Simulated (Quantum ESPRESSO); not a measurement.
# 1T-ZrS2 on 1T-SnS2, AA stacking: a series in the field along the normal, part 3 of 4

What law, if any, do the results for 1T-ZrS2 on 1T-SnS2, AA stacking follow against the field along the normal?

Quantum ESPRESSO 7.5; plane-wave DFT, PBE, GBRV ultrasoft pseudopotentials.

So far. Step 2 (Relaxing cell and ions of the reference):  The last row is no step: it is a fresh SCF in the final cell with a new plane-wave basis, +10 meV from the row before.

### 5. Band structure, 0 V/Å

Bands along a path place the edges.

Input file m0.bands.in:

```
&control
  prefix = 'm0.bands'
  outdir = './out'
  pseudo_dir = './pseudo'
  calculation = 'bands'
  tefield = .true.
  dipfield = .true.
/
&system
  ibrav = 0
  nat = 6
  ntyp = 3
  ecutwfc = 40
  ecutrho = 200
  occupations = 'smearing'
  smearing = 'fd'
  degauss = 0.002
  edir = 3
  emaxpos = 0.97
  eopreg = 0.04
  eamp = 0.0
  nbnd = 31
/
&electrons
  conv_thr = 1e-07
  mixing_beta = 0.4
  electron_maxstep = 120
  mixing_mode = 'local-TF'
/
ATOMIC_SPECIES
  S   32.0600  s_pbe_v1.4.uspp.F.UPF
  Sn  118.7100  sn_pbe_v1.4.uspp.F.UPF
  Zr  91.2240  zr_pbe_v1.uspp.F.UPF
CELL_PARAMETERS angstrom
  3.64549493600000 0.00000000000000 0.00000000000000
  -1.82274746800000 3.15709122400000 0.00000000000000
  0.00000000000000 0.00000000000000 25.16597097300000
ATOMIC_POSITIONS crystal
  S   0.666666666700 0.333333333300 0.311944992700
  Sn  0.000000000000 0.000000000000 0.371162005100
  S   0.333333333300 0.666666666700 0.430264647300
  S   0.666666666700 0.333333333300 0.544411380200
  Zr  0.000000000000 0.000000000000 0.602321053900
  S   0.333333333300 0.666666666700 0.660286199700
K_POINTS crystal_b
4
  0.0000000000 0.0000000000 0.0000000000 10
  0.5000000000 0.0000000000 0.0000000000 10
  0.3333333333 0.3333333333 0.0000000000 10
  0.0000000000 0.0000000000 0.0000000000 1
```

Command:

```bash
> cp -r out/m0.scf.save out/m0.bands.save
> cp out/m0.scf.xml out/m0.bands.xml
> OMP_NUM_THREADS=1 mpirun -n 4 pw.x -nk 4 -in m0.bands.in > m0.bands.out
```

Log:

```text
[banner, memory and clock lines left out]
Program PWSCF v.7.5 starts

          URL

     Presently no symmetry can be used with electric field

     Atomic positions and unit cell read from directory:
     ./out/m0.bands.save/

     G-vector sticks info

     bravais-lattice index     =            0
     lattice parameter (alat)  =       6.8890  a.u.
     unit-cell volume          =    1954.5821 (a.u.)^3
     number of atoms/cell      =            6
     number of atomic types    =            3
     number of electrons       =        50.00
     number of Kohn-Sham states=           31
     kinetic-energy cutoff     =      40.0000  Ry
     charge density cutoff     =     200.0000  Ry
     Exchange-correlation= SLA  PW   PBE  PBE
                           (   1   4   3   4   0   0   0)

     celldm(1)=   6.888987  celldm(2)=   0.000000  celldm(3)=   0.000000
     celldm(4)=   0.000000  celldm(5)=   0.000000  celldm(6)=   0.000000

     crystal axes: (cart. coord. in units of alat)
               a(1) = (   1.000000   0.000000   0.000000 )
               a(2) = (  -0.500000   0.866025   0.000000 )
               a(3) = (   0.000000   0.000000   6.903307 )

     reciprocal axes: (cart. coord. in units 2 pi/alat)
               b(1) = (  1.000000  0.577350 -0.000000 )
               b(2) = (  0.000000  1.154701  0.000000 )
               b(3) = (  0.000000 -0.000000  0.144858 )

     PseudoPot. # 1 for S  read from file:
     ./pseudo/s_pbe_v1.4.uspp.F.UPF
     Pseudo is Ultrasoft + core correction, Zval =  6.0
     Generated by new atomic code, or converted to UPF format
     Using radial grid of  907 points,  6 beta functions with:
                l(1) =   0
                l(2) =   0
                l(3) =   1
                l(4) =   1
                l(5) =   2
                l(6) =   2
     Q(r) pseudized with  8 coefficients,  rinner =    1.300   1.300   1.300
                                                       1.300   1.300

     PseudoPot. # 2 for Sn read from file:
     ./pseudo/sn_pbe_v1.4.uspp.F.UPF
     Pseudo is Ultrasoft + core correction, Zval = 14.0
     Generated by new atomic code, or converted to UPF format
     Using radial grid of  891 points,  6 beta functions with:
                l(1) =   0
                l(2) =   0
                l(3) =   1
                l(4) =   1
                l(5) =   2
                l(6) =   2
     Q(r) pseudized with  8 coefficients,  rinner =    1.350   1.350   1.350
                                                       1.350   1.350

     PseudoPot. # 3 for Zr read from file:
     ./pseudo/zr_pbe_v1.uspp.F.UPF
     Pseudo is Ultrasoft + core correction, Zval = 12.0
     Generated by new atomic code, or converted to UPF format
     Using radial grid of  887 points,  6 beta functions with:
                l(1) =   0
                l(2) =   0
                l(3) =   1
                l(4) =   1
                l(5) =   2
                l(6) =   2
     Q(r) pseudized with  6 coefficients,  rinner =    1.200   1.200   1.200
                                                       1.200   1.200

     atomic species   valence    mass     pseudopotential
     S                 6.00    32.06000     S ( 1.00)
     Sn               14.00   118.71000     Sn( 1.00)
     Zr               12.00    91.22400     Zr( 1.00)

     No symmetry found

   Cartesian axes

     site n.     atom                  positions (alat units)
         1        S      tau(   1) = (   0.5000000   0.2886751   2.1534521  )
         2        Sn     tau(   2) = (   0.0000000   0.0000000   2.5622453  )
         3        S      tau(   3) = (  -0.0000000   0.5773503   2.9702490  )
         4        S      tau(   4) = (   0.5000000   0.2886751   3.7582389  )
         5        Zr     tau(   5) = (   0.0000000   0.0000000   4.1580072  )
         6        S      tau(   6) = (  -0.0000000   0.5773503   4.5581584  )

     number of k points=    31  Fermi-Dirac smearing, width (Ry)=  0.0020
                       cart. coord. in units 2pi/alat
        k(    1) = (   0.0000000   0.0000000   0.0000000), wk =   0.0645161
        k(    2) = (   0.0500000   0.0288675   0.0000000), wk =   0.0645161
        k(    3) = (   0.1000000   0.0577350   0.0000000), wk =   0.0645161
        k(    4) = (   0.1500000   0.0866025   0.0000000), wk =   0.0645161
        k(    5) = (   0.2000000   0.1154701   0.0000000), wk =   0.0645161
        k(    6) = (   0.2500000   0.1443376   0.0000000), wk =   0.0645161
        k(    7) = (   0.3000000   0.1732051   0.0000000), wk =   0.0645161
        k(    8) = (   0.3500000   0.2020726   0.0000000), wk =   0.0645161
        k(    9) = (   0.4000000   0.2309401   0.0000000), wk =   0.0645161
        k(   10) = (   0.4500000   0.2598076   0.0000000), wk =   0.0645161
        k(   11) = (   0.5000000   0.2886751   0.0000000), wk =   0.0645161
        k(   12) = (   0.4833333   0.3175426   0.0000000), wk =   0.0645161
        k(   13) = (   0.4666667   0.3464102   0.0000000), wk =   0.0645161
        k(   14) = (   0.4500000   0.3752777   0.0000000), wk =   0.0645161
        k(   15) = (   0.4333333   0.4041452   0.0000000), wk =   0.0645161
        k(   16) = (   0.4166667   0.4330127   0.0000000), wk =   0.0645161
        k(   17) = (   0.4000000   0.4618802   0.0000000), wk =   0.0645161
        k(   18) = (   0.3833333   0.4907477   0.0000000), wk =   0.0645161
        k(   19) = (   0.3666667   0.5196152   0.0000000), wk =   0.0645161
        k(   20) = (   0.3500000   0.5484828   0.0000000), wk =   0.0645161
        k(   21) = (   0.3333333   0.5773503   0.0000000), wk =   0.0645161
        k(   22) = (   0.3000000   0.5196152   0.0000000), wk =   0.0645161
        k(   23) = (   0.2666667   0.4618802   0.0000000), wk =   0.0645161
        k(   24) = (   0.2333333   0.4041452   0.0000000), wk =   0.0645161
        k(   25) = (   0.2000000   0.3464102   0.0000000), wk =   0.0645161
        k(   26) = (   0.1666667   0.2886751   0.0000000), wk =   0.0645161
        k(   27) = (   0.1333333   0.2309401   0.0000000), wk =   0.0645161
        k(   28) = (   0.1000000   0.1732051   0.0000000), wk =   0.0645161
        k(   29) = (   0.0666667   0.1154701   0.0000000), wk =   0.0645161
        k(   30) = (   0.0333333   0.0577350   0.0000000), wk =   0.0645161
        k(   31) = (   0.0000000   0.0000000   0.0000000), wk =   0.0645161

     Dense  grid:    93455 G-vectors     FFT dimensions: (  32,  32, 216)

     Smooth grid:    66683 G-vectors     FFT dimensions: (  27,  27, 192)

     The potential is recalculated from file :
     ./out/m0.bands.save/charge-density

     negative rho (up, down):  6.384E-02 0.000E+00

[...]
-21.2024 -12.4904 -11.8337 -11.5495 -11.3795  -6.9239  -4.6812  -4.2359
    -3.2302  -2.7482  -2.6522  -2.5532  -2.3400  -1.3691  -1.1770  -0.9552
    -0.7293   0.9365   1.3447   3.1581   3.4685   4.3648   5.2792

          k = 0.4500 0.2598 0.0000 (  8366 PWs)   bands (ev):

   -49.0230 -27.2249 -27.0522 -27.0131 -21.3712 -21.2679 -21.2609 -21.1990
   -21.1983 -12.2494 -11.8231 -11.5570 -11.3033  -7.1516  -4.8623  -4.4272
    -3.1037  -2.7213  -2.7169  -2.5935  -2.3953  -1.4285  -1.1642  -0.9828
    -0.7557   0.8610   1.2291   3.2364   3.5558   4.3069   5.3519

          k = 0.5000 0.2887 0.0000 (  8374 PWs)   bands (ev):

   -49.0225 -27.2315 -27.0507 -27.0145 -21.3733 -21.2687 -21.2608 -21.1973
   -21.1969 -12.1440 -11.8214 -11.5804 -11.2734  -7.2323  -4.9261  -4.4954
    -3.0088  -2.7473  -2.7465  -2.6056  -2.4302  -1.4319  -1.1583  -0.9961
    -0.7645   0.8334   1.1916   3.2640   3.5893   4.2851   5.3773

          k = 0.4833 0.3175 0.0000 (  8368 PWs)   bands (ev):

   -49.0224 -27.2305 -27.0505 -27.0165 -21.3724 -21.2682 -21.2616 -21.1978
   -21.1970 -12.1371 -11.8160 -11.5779 -11.2761  -7.2338  -4.9160  -4.4826
    -3.0352  -2.7978  -2.7462  -2.5873  -2.4284  -1.4335  -1.2151  -0.9949
    -0.7915   0.8804   1.2357   3.2573   3.5747   4.3400   5.3162

          k = 0.4667 0.3464 0.0000 (  8347 PWs)   bands (ev):

   -49.0222 -27.2275 -27.0501 -27.0223 -21.3700 -21.2668 -21.2639 -21.1993
   -21.1973 -12.1166 -11.7999 -11.5706 -11.2840  -7.2387  -4.8858  -4.4445
    -3.0990  -2.9387  -2.7529  -2.5349  -2.4246  -1.4529  -1.3608  -0.9971
    -0.8590   1.0077   1.3551   3.2398   3.5318   4.4927   5.2104

          k = 0.4500 0.3753 0.0000 (  8367 PWs)   bands (ev):

   -49.0220 -27.2225 -27.0494 -27.0318 -21.3660 -21.2676 -21.2645 -21.2017
   -21.1977 -12.0831 -11.7741 -11.5596 -11.2970  -7.2480  -4.8359  -4.3822
    -3.1794  -3.1373  -2.7709  -2.4686  -2.4220  -1.5918  -1.4754  -1.0080
    -0.9342   1.1863   1.5190   3.2180   3.4633   4.7044   5.1147

          k = 0.4333 0.4041 0.0000 (  8357 PWs)   bands (ev):

   -49.0216 -27.2156 -27.0485 -27.0443 -21.3606 -21.2726 -21.2612 -21.2048
   -21.1983 -12.0377 -11.7398 -11.5466 -11.3146  -7.2630  -4.7669  -4.2975
    -3.3633  -3.2550  -2.8173  -2.4252  -2.4005  -1.8248  -1.5481  -1.0399
    -0.9820   1.3898   1.6930   3.1969   3.3736   4.8615   5.1123

          k = 0.4167 0.4330 0.0000 (  8349 PWs)   bands (ev):

   -49.0213 -27.2071 -27.0593 -27.0474 -21.3542 -21.2787 -21.2572 -21.2086
   -21.1990 -11.9820 -11.6990 -11.5343 -11.3362  -7.2847  -4.6796  -4.1942
    -3.5761  -3.3293  -2.9120  -2.4443  -2.3391  -2.0490  -1.6159  -1.0933
    -1.0010   1.5995   1.8481   3.1774   3.2693   4.8504   5.2618

          k = 0.4000 0.4619 0.0000 (  8349 PWs)   bands (ev):

   -49.0209 -27.1970 -27.0762 -27.0463 -21.3471 -21.2856 -21.2525 -21.2128
   -21.1998 -11.9178 -11.6541 -11.5260 -11.3611  -7.3133  -4.5755  -4.0832
    -3.7526  -3.3945  -3.0595  -2.5395  -2.2947  -2.1736  -1.6624  -1.1499
    -1.0152   1.8033   1.9665   3.1540   3.1610   4.8161   5.3691

          k = 0.3833 0.4907 0.0000 (  8351 PWs)   bands (ev):

   -49.0205 -27.1854 -27.0940 -27.0453 -21.3395 -21.2932 -21.2472 -21.2173
   -21.2007 -11.8476 -11.6081 -11.5257 -11.3880  -7.3467  -4.4573  -4.0261
    -3.8211  -3.4537  -3.2369  -2.7400  -2.2680  -2.1598  -1.6948  -1.1980
    -1.0331   1.9898   2.0436   3.0537   3.1283   4.8107   5.3840

          k = 0.3667 0.5196 0.0000 (  8381 PWs)   bands (ev):

   -49.0202 -27.1727 -27.1119 -27.0445 -21.3317 -21.3011 -21.2416 -21.2220
   -21.2016 -11.7746 -11.5657 -11.5373 -11.4152  -7.3804  -4.3305  -4.0835
    -3.7181  -3.5350  -3.3868  -2.9661  -2.2347  -2.1092  -1.7324  -1.2235
    -1.0573   2.0769   2.1523   2.9716   3.0899   4.8470   5.3218

          k = 0.3500 0.5485 0.0000 (  8353 PWs)   bands (ev):

   -49.0200 -27.1591 -27.1291 -27.0439 -21.3240 -21.3090 -21.2361 -21.2267
   -21.2023 -11.7030 -11.5696 -11.5282 -11.4387  -7.4070  -4.2116  -4.1354
    -3.6692  -3.5684  -3.4446  -3.1751  -2.2021  -2.0611  -1.7797  -1.2206
    -1.0860   2.0904   2.2563   2.9379   3.0396   4.9260   5.2111

          k = 0.3333 0.5774 0.0000 (  8361 PWs)   bands (ev):

   -49.0199 -27.1449 -27.1446 -27.0437 -21.3169 -21.3162 -21.2313 -21.2312
   -21.2026 -11.6530 -11.6035 -11.5140 -11.4490  -7.4179  -4.1604  -4.1448
    -3.7415  -3.4739  -3.4437  -3.3032  -2.1870  -2.0391  -1.8065  -1.2093
    -1.1038   2.0919   2.2895   2.9621   2.9888   5.0055   5.1181

          k = 0.3000 0.5196 0.0000 (  8369 PWs)   bands (ev):

   -49.0203 -27.1686 -27.1148 -27.0447 -21.3294 -21.3030 -21.2394 -21.2253
   -21.2010 -11.8152 -11.5485 -11.5100 -11.4394  -7.3604  -4.3020  -4.0908
    -3.6567  -3.5355  -3.4070  -3.0276  -2.2591  -2.0972  -1.7015  -1.2743
    -1.0254   2.1013   2.2234   2.8248   3.1656   4.7990   5.3768

          k = 0.2667 0.4619 0.0000 (  8371 PWs)   bands (ev):

   -49.0215 -27.1787 -27.0851 -27.0478 -21.3379 -21.2917 -21.2457 -21.2252
   -21.1978 -12.0923 -11.5905 -11.4835 -11.4440  -7.1705  -4.4095  -3.9802
    -3.7029  -3.4312  -3.0921  -2.7230  -2.3610  -2.2030  -1.5358  -1.3317
    -0.9091   2.1134   2.1571   2.6589   3.3343   4.6318   5.3587

          k = 0.2333 0.4041 0.0000 (  8387 PWs)   bands (ev):

   -49.0237 -27.1727 -27.0616 -27.0487 -21.3410 -21.2832 -21.2494 -21.2278
   -21.1974 -12.4306 -11.6461 -11.5609 -11.4590  -6.8597  -4.3391  -3.8519
    -3.6044  -3.3774  -2.7464  -2.5081  -2.3695  -2.2306  -1.5316  -1.1526
    -0.8302   2.0336   2.2123   2.4918   3.4399   4.5141   5.2191

          k = 0.2000 0.3464 0.0000 (  8365 PWs)   bands (ev):

   -49.0266 -27.1507 -27.0653 -27.0276 -21.3387 -21.2779 -21.2505 -21.2309
   -21.2018 -12.7884 -11.7852 -11.6214 -11.5215  -6.4772  -4.0852  -3.6863
    -3.4765  -3.2823  -2.7677  -2.2654  -2.1776  -2.0537  -1.5107  -0.8825
    -0.8147   1.9558   2.2878   2.3380   3.4804   4.4130   5.1476

          k = 0.1667 0.2887 0.0000 (  8345 PWs)   bands (ev):

   -49.0302 -27.1157 -27.0754 -27.0053 -21.3320 -21.2763 -21.2489 -21.2334
   -21.2104 -13.1307 -11.9845 -11.7230 -11.5556  -6.0985  -3.7456  -3.5151
    -3.2688  -3.1644  -2.8352  -2.1608  -1.8255  -1.7390  -1.3631  -0.8660
    -0.6263   1.9056   2.1836   2.3986   3.3827   4.4175   4.9035

          k = 0.1333 0.2309 0.0000 (  8317 PWs)   bands (ev):

   -49.0340 -27.0865 -27.0726 -26.9868 -21.3227 -21.2784 -21.2450 -21.2358
   -21.2204 -13.4333 -12.1972 -11.8735 -11.5493  -5.8071  -3.5997  -3.3927
    -2.9773  -2.8164  -2.7306  -2.0009  -1.5133  -1.3789  -1.1248  -0.9381
    -0.4505   1.8825   2.0452   2.5091   3.1521   4.5240   4.5750

          k = 0.1000 0.1732 0.0000 (  8299 PWs)   bands (ev):

   -49.0376 -27.0971 -27.0281 -26.9723 -21.3131 -21.2836 -21.2410 -21.2396
   -21.2265 -13.6802 -12.3936 -12.0242 -11.5318  -5.6439  -3.6865  -3.3014
    -2.7009  -2.3764  -2.3250  -1.6095  -1.3561  -1.0131  -0.9319  -0.8669
    -0.3931   1.8534   1.8906   2.5577   2.8953   4.4152   4.5404

          k = 0.0667 0.1155 0.0000 (  8259 PWs)   bands (ev):

   -49.0405 -27.1059 -26.9895 -26.9621 -21.3050 -21.2902 -21.2478 -21.2339
   -21.2279 -13.8619 -12.5509 -12.1484 -11.5141  -5.5805  -3.8368  -3.1041
    -2.7478  -1.8305  -1.6860  -1.4566  -0.9892  -0.8502  -0.7005  -0.5981
    -0.4427   1.7124   1.7704   2.4052   2.7217   4.0867   4.5545

          k = 0.0333 0.0577 0.0000 (  8247 PWs)   bands (ev):

   -49.0424 -27.1116 -26.9633 -26.9560 -21.2998 -21.2958 -21.2524 -21.2296
   -21.2280 -13.9728 -12.6522 -12.2292 -11.5015  -5.5656  -3.9413  -2.9106
    -2.8005  -1.6457  -1.2613  -1.1283  -0.7107  -0.6529  -0.5387  -0.4424
    -0.3171   1.5580   1.6067   2.1523   2.5845   3.6203   4.7903

          k = 0.0000 0.0000 0.0000 (  8201 PWs)   bands (ev):

   -49.0431 -27.1136 -26.9540 -26.9540 -21.2980 -21.2980 -21.2539 -21.2280
   -21.2280 -14.0100 -12.6872 -12.2571 -11.4970  -5.5644  -3.9779  -2.8212
    -2.8212  -1.7038  -0.9683  -0.9683  -0.6899  -0.5929  -0.5929  -0.2083
    -0.2083   1.4947   1.4947   2.0217   2.5236   3.4052   4.9024

     XML data file, pseudopotentials, collected wavefunctions

                                        0.00s GPU  (     613 calls)
[key lines of the parts left out:]
Dipole field          0.0000 Ry au,
```

The job ended after 51 s (4 MPI ranks of Arm Neoverse V1, shared host; peak memory 0.45 GiB; 3.4 min of CPU time).

This step gave:

```
valence top, on the run's zero       : -0.2083 eV
conduction bottom, on the run's zero : 0.8334 eV
```

Band numbers count within the set of bands kept for display. Electronic bands along the path, in eV, zero at the highest filled level of the SCF mesh; v1 is the highest filled band, c1 the lowest empty one:

```
  point     v4     v3     v2     v1    c1    c2    c3    c4
      Γ  -0.38  -0.38   0.00   0.00  1.70  1.70  2.23  2.73
halfway  -0.96  -0.86  -0.38  -0.37  1.50  2.32  2.88  3.28
      M  -1.22  -0.95  -0.79  -0.56  1.04  1.40  3.47  3.80
halfway  -1.84  -1.41  -0.89  -0.79  1.81  2.06  3.39  3.48
      K  -1.83  -1.60  -1.00  -0.90  2.30  2.50  3.17  3.20
halfway  -1.53  -1.16  -0.66  -0.42  2.11  2.39  2.61  3.59
      Γ  -0.38  -0.38   0.00   0.00  1.70  1.70  2.23  2.73
```

Along this path the valence top lies at Γ and the conduction bottom at M.

### 6. SCF with pw.x, 0.05 V/Å

Input file m1.scf.in:

```
&control
  prefix = 'm1.scf'
  outdir = './out'
  pseudo_dir = './pseudo'
  calculation = 'scf'
  tprnfor = .true.
  tefield = .true.
  dipfield = .true.
/
&system
  ibrav = 0
  nat = 6
  ntyp = 3
  ecutwfc = 40
  ecutrho = 200
  occupations = 'smearing'
  smearing = 'fd'
  degauss = 0.002
  edir = 3
  emaxpos = 0.97
  eopreg = 0.04
  eamp = 0.00097235
  nbnd = 31
/
&electrons
  conv_thr = 1e-09
  mixing_beta = 0.4
  electron_maxstep = 120
  mixing_mode = 'plain'
  startingpot = 'file'
/
ATOMIC_SPECIES
  S   32.0600  s_pbe_v1.4.uspp.F.UPF
  Sn  118.7100  sn_pbe_v1.4.uspp.F.UPF
  Zr  91.2240  zr_pbe_v1.uspp.F.UPF
CELL_PARAMETERS angstrom
  3.64549493600000 0.00000000000000 0.00000000000000
  -1.82274746800000 3.15709122400000 0.00000000000000
  0.00000000000000 0.00000000000000 25.16597097300000
ATOMIC_POSITIONS crystal
  S   0.666666666700 0.333333333300 0.311944992700
  Sn  0.000000000000 0.000000000000 0.371162005100
  S   0.333333333300 0.666666666700 0.430264647300
  S   0.666666666700 0.333333333300 0.544411380200
  Zr  0.000000000000 0.000000000000 0.602321053900
  S   0.333333333300 0.666666666700 0.660286199700
K_POINTS automatic
  12 12 1 0 0 0
```

Command:

```bash
> cp -r out/m0.scf.save out/m1.scf.save
> OMP_NUM_THREADS=1 mpirun -n 4 pw.x -nk 4 -in m1.scf.in > m1.scf.out
```

Log:

```text
[banner, memory and clock lines left out]
Program PWSCF v.7.5 starts
[...]
number of electrons       =        50.00
     number of Kohn-Sham states=           31
     kinetic-energy cutoff     =      40.0000  Ry
     charge density cutoff     =     200.0000  Ry
[...]
number of k points=    74  Fermi-Dirac smearing, width (Ry)=  0.0020
[...]
Dense  grid:    93455 G-vectors     FFT dimensions: (  32,  32, 216)
[...]
The initial density is read from file :
[...]
negative rho (up, down):  6.384E-02 0.000E+00
[...]
Starting wfcs are   38 randomized atomic wfcs
[...]
negative rho (up, down):  6.386E-02 0.000E+00
[...]
estimated scf accuracy    <       0.00386070 Ry
[...]
negative rho (up, down):  6.386E-02 0.000E+00
[...]
estimated scf accuracy    <       0.02864968 Ry
[...]
negative rho (up, down):  6.386E-02 0.000E+00
[...]
estimated scf accuracy    <       0.00006230 Ry
[...]
negative rho (up, down):  6.385E-02 0.000E+00
[...]
estimated scf accuracy    <       0.00000876 Ry
[...]
negative rho (up, down):  6.385E-02 0.000E+00
[...]
estimated scf accuracy    <       0.00000210 Ry
[...]
negative rho (up, down):  6.385E-02 0.000E+00
[...]
estimated scf accuracy    <       0.00000010 Ry
[...]
negative rho (up, down):  6.384E-02 0.000E+00
[...]
estimated scf accuracy    <       0.00000003 Ry
[...]
negative rho (up, down):  6.384E-02 0.000E+00
[...]
estimated scf accuracy    <          5.5E-09 Ry
[...]
negative rho (up, down):  6.384E-02 0.000E+00
[...]
Computed dipole along edir(3) :
        Dipole                0.0605 Ry au,          0.1537 Debye
        Dipole field          0.0004 Ry au,
        E field amplitude [Ha a.u.]:  9.7235E-04
        Potential amp.        0.0533 Ry
        Total length         45.6545 bohr
[...]
the Fermi energy is     0.3252 ev
!    total energy              =    -355.20635546 Ry
     estimated scf accuracy    <          6.3E-10 Ry
     smearing contrib. (-TS)   =      -0.00000000 Ry
     internal energy E=F+TS    =    -355.20635546 Ry
[...]
one-electron contribution =   -2099.36338767 Ry
     hartree contribution      =    1060.15313840 Ry
     xc contribution           =     -94.67037732 Ry
     ewald contribution        =     778.67436524 Ry
     electric field correction =      -0.00009411 Ry
     convergence has been achieved in   9 iterations
     negative rho (up, down):  6.384E-02 0.000E+00
[...]
Total force =     0.006256     Total SCF correction =     0.000127
[...]
```

It took 2.3 min on 4 MPI ranks; peak memory 0.94 GiB.

Read from the output:

| Quantity | Value |
| --- | --- |
| free energy | -4832.8287 eV |
| Fermi energy | 0.3252 eV |
| dipole along the normal | 0.03200 e·Å |
| valence top, on the run's zero | -0.1875 eV |
| conduction bottom, on the run's zero | 0.8442 eV |
| gap by band count | 1.032 eV |

[end of part 3 of 4]

[Logs are printed without paths, hosts, clocks, repeated set-up lines and the standing remarks that a program may print on its own settings, such as how far it seeks lower states.]

[Hosts, paths, dates, database ids (printed as entryN), source tags and the programs' standing remarks are cut or masked in the printed files.]

[Maps of the electrostatic potential energy from the unnamed code leave out the sawtooth potential of an applied field or a dipole correction, so their vacuum need not be flat; planar profiles and work functions include it.]
